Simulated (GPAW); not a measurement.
# GeSe (honeycomb monolayer): G0W0 with GPAW, start to end, part 2 of 2

Wanted: ground state, empty states, screening and self-energy for GeSe (honeycomb monolayer).

GPAW 26.7.0; LDA and many-body steps on it, plane waves. Known limits of the many-body steps: not at the basis limit; no spin-orbit coupling.

So far. Step 3 (Ground state): The gap is indirect, with the least direct gap 0.41 eV higher. Step 4 (Empty states on the mesh, 12×12×1 mesh, 211 bands): On this mesh the gap is 2.116 eV.

## (5) Screening and self-energy, 12×12×1 mesh, 93 bands, screening to 48 eV

Now the one-shot GW correction: screening in the RPA, then the self-energy of the levels asked for.

This step: G0W0 on LDA, plane waves, PAW.

Input file run.py:

```python
import json
import numpy as np
from gpaw.mpi import world
from gpaw.response.g0w0 import G0W0

gw = G0W0('full.gpw',
    filename='gw',
    kpts=[0, 8],
    bands=(3, 7),
    ecut=48,
    nbands=93,
    truncation='2D',
    integrate_gamma='sphere',
    q0_correction=True,
    frequencies={'type': 'nonlinear', 'domega0': 0.15, 'omega2': 15.0},
    eta=0.1,
    nblocksmax=True)
gw.calculate()
res = {mode: {k: v for k, v in r.items() if k != 'sigma_eskwn'}
       for mode, r in gw.all_results.items()}

if world.rank == 0:
    with open('result.json', 'w') as f:
        json.dump(res, f, default=lambda x: x.tolist())
```

Started as:

```sh
mpirun -n 4 gpaw python run.py
```

Numbers of over 12 decimals in the logs are rounded to 6 here.

Log:

```text
Using integrator: PointIntegrator
NonLinearFrequencyDescriptor(from 0.000 to 62.662 eV, 154 points)
Nonperiodic BCs:  [False False  True]
Using integrator: PointIntegrator
NonLinearFrequencyDescriptor(from 0.000 to 62.662 eV, 154 points)
Nonperiodic BCs:  [False False  True]
Applying analytical 2D correction to W:
    Evaluating Gamma point contribution to W on a 11x11x1 grid
  ___  _ _ _
 |   || | | |
 | | || | | |
 |__ ||_____|
 |___|

BZ k-points: Symmetries present (total): 6

  [... matrices ...]
144 k-points: 12 x 12 x 1 Monkhorst-Pack grid + [1/24,1/24,0.000000]
19 k-points in the irreducible part of the Brillouin zone
       k-points in crystal coordinates                weights
   0:    -0.00000000   -0.00000000    0.00000000          1/144
   1:     0.08333333   -0.00000000    0.00000000          6/144
   2:     0.16666667   -0.08333333    0.00000000          6/144
   3:     0.16666667   -0.00000000    0.00000000          6/144
   4:     0.25000000   -0.08333333    0.00000000         12/144
   5:     0.25000000   -0.00000000    0.00000000          6/144
   6:     0.33333333   -0.16666667    0.00000000          6/144
   7:     0.33333333   -0.08333333    0.00000000         12/144
   8:     0.33333333   -0.00000000    0.00000000          6/144
   9:     0.33333333    0.33333333    0.00000000          2/144
          ...
  18:     0.50000000    0.50000000    0.00000000          3/144

Distributing spins, k-points and bands (1 x 2 x 4) over 1 process
Number of blocks: 4

Quasi particle states:
k-points (IBZ indices): [0, 8]
Band range: (3, 7)
  [... matrices ...]
Computational parameters:
Plane wave cut-off: 48 eV
Number of bands: 93
Coulomb cutoff: 2D
Broadening: 0.1 eV

fxc modes: GW
Kernel: RPA
Using full-frequency real axis integration
Summing all q:

Calculating screened Coulomb potential
2D Coulomb truncation
NonLinearFrequencyDescriptor(from 0.000 to 62.662 eV, 154 points)
Removing empty qpoint cache files...

Calculating chi0 body with:
    Ground state adapter containing:
    Number of spins: 1
    Number of kpoints: 144
    Number of irreducible kpoints: 19
    Number of completely occupied states: 5
    Number of partially occupied states: 5
    Occupied states memory: 1.38427734375 M / cpu

    Linear response parametrization:
    q_c: [-2.0816681711721685e-17, -2.0816681711721685e-17, 0.0]
    Number of frequency points: 154
    Planewave cutoff: 48.0
    Number of bands: 93
    Number of planewaves: 85
    Broadening (eta): 0.1
    comm.size: 4
    kncomm.size: 1
    blockcomm.size: 4

    Memory estimate of potentially large arrays:
        chi0_wGG: 4.244423 M / cpu
Integrating chi0 body.

Symmetries of q_c:
    Direct symmetries (Uq -> q): 6
    Indirect symmetries (TUq -> q): 6
In total 12 allowed symmetries.

  [... matrices ...]
19 groups of equivalent kpoints. 86.805556% reduction.

Integral kind: spectral function
Integrating chi0 head and wings.

Symmetries of q_c:
    Direct symmetries (Uq -> q): 6
    Indirect symmetries (TUq -> q): 6
In total 12 allowed symmetries.

  [... matrices ...]
19 groups of equivalent kpoints. 86.805556% reduction.

Integral kind: spectral function wings

Calculating chi0 body with:
    Ground state adapter containing:
    Number of spins: 1
    Number of kpoints: 144
    Number of irreducible kpoints: 19
    Number of completely occupied states: 5
    Number of partially occupied states: 5
[... the further q-points ...]

Results:
f:      Occupation numbers
eps:     KS-eigenvalues [eV]
vxc:     KS vxc [eV]
exx:     Exact exchange [eV]
sigma:   Self-energies [eV]
dsigma:  Self-energy derivatives
Z:       Renormalization factors
qp:      QP-energies [eV]

k-point 0 (0): (-0.000, -0.000, 0.000)                GW
band       f     eps     vxc     exx   sigma  dsigma       Z      qp
                                                                   GW
   3   1.000  -1.942 -16.090 -17.641   1.427  -0.323   0.756  -2.035
   4   1.000  -1.942 -16.090 -17.641   1.427  -0.323   0.756  -2.035
   5   0.000   0.783 -13.335  -8.986  -2.701  -0.283   0.779   2.068
   6   0.000   2.891 -14.082  -8.881  -3.394  -0.383   0.723   4.196

k-point 1 (8): (0.333, -0.000, 0.000)                GW
band       f     eps     vxc     exx   sigma  dsigma       Z      qp
                                                                   GW
   3   1.000  -3.244 -15.106 -17.180   1.786  -0.356   0.737  -3.457
   4   1.000  -2.356 -13.987 -15.810   1.430  -0.361   0.735  -2.645
   5   0.000   0.175 -11.728  -7.836  -2.534  -0.300   0.769   1.219
   6   0.000   2.430 -11.683  -7.090  -3.196  -0.342   0.745   3.470
```

Run time: 2.4 min. Hardware: 4 MPI ranks of Arm Neoverse V1, shared host; peak memory 1.5 GiB.

This step gave:

```
G0W0 gap on the points computed              : 3.254 eV
least direct G0W0 gap on the computed points : 3.864 eV
Z at the valence top                         : 0.7560
Z at the conduction bottom                   : 0.7690
starting gap on the mesh                     : 2.116 eV
k of the valence top                         : 0, 0, 0
k of the conduction bottom                   : 0.3333, 0, 0
```

The gap on the mesh goes from 2.12 eV to 3.25 eV, a correction of +1.14 eV.

Limits: finite bands, cutoff and mesh; no spin-orbit coupling. v1 is the top filled band, c1 the lowest empty one. Levels before and after the correction, in eV, zero at the valence-band top of each column:

```tsv
	conduction bottom	valence top
Kohn-Sham	2.12	0.00
G0W0	3.25	0.00
```

```tsv
	level	energy (eV)
Kohn-Sham	Γ v2-v1	0.000
Kohn-Sham	Γ c1	2.725
Kohn-Sham	Γ c2	4.833
Kohn-Sham	(0.333 0 0) v2	-1.302
Kohn-Sham	(0.333 0 0) v1	-0.414
Kohn-Sham	(0.333 0 0) c1	2.116
Kohn-Sham	(0.333 0 0) c2	4.371
G0W0	Γ v2-v1	0.000
G0W0	Γ c1	4.103
G0W0	Γ c2	6.232
G0W0	(0.333 0 0) v2	-1.421
G0W0	(0.333 0 0) v1	-0.609
G0W0	(0.333 0 0) c1	3.254
G0W0	(0.333 0 0) c2	5.506
```

## (6) Where the time went

Times are wall times on 4 MPI ranks of Arm Neoverse V1, shared host, good to a factor of about two.

```tsv
step	time	share	memory (GiB)
relaxation	51 s	17 %	0.92
ground state	6 s	2 %	0.64
empty states on the mesh	95 s	32 %	3.0
screening and self-energy	2.4 min	49 %	1.5
```

## (7) Summary of results

```json
{
 "LDA gap": "2.12 eV, indirect",
 "G0W0 gap on the mesh": "3.25 eV",
 "GW settings": "12×12×1 mesh, 93 bands, screening to 48 eV, full frequency, Hilbert transform",
 "known limits": "not at the basis limit; no spin-orbit coupling"
}
```

G0W0 moves the gap on the mesh from 2.12 eV to 3.25 eV (+1.14 eV), with Z of 0.76 and 0.77 at the edges. Only 2 of the mesh's irreducible points were corrected, so a valley elsewhere could overtake. The dearest step here is «screening and self-energy». Bands and cutoff are finite, so the gap is not at the basis limit. The miss can reach some tenths of an eV and take either sign; the mesh is an error of its own. These stock PAW sets were not made for GW; the filled d or f shell of Ge and Se lies in the frozen core, which bears on start and correction. In the G0W0 run levels were corrected at 2 k points alone, so a gap called «on the mesh» is the least over those, and an edge elsewhere would be missed. The many-body steps are scalar-relativistic: spin-orbit coupling is not in them.

[Paths, hosts, dates, memory and timing lines, banners, echoed tables and standing remarks are left out of the program output.]

[Logs are printed without paths, hosts, clocks, repeated set-up lines and the standing remarks that a program may print on its own settings, such as how far it seeks lower states.]

[Runs of the session that timed out or met a known fault of the program may be left out.]

[Hosts, paths, dates, database ids (printed as entryN), source tags and the programs' standing remarks are cut or masked in the printed files.]
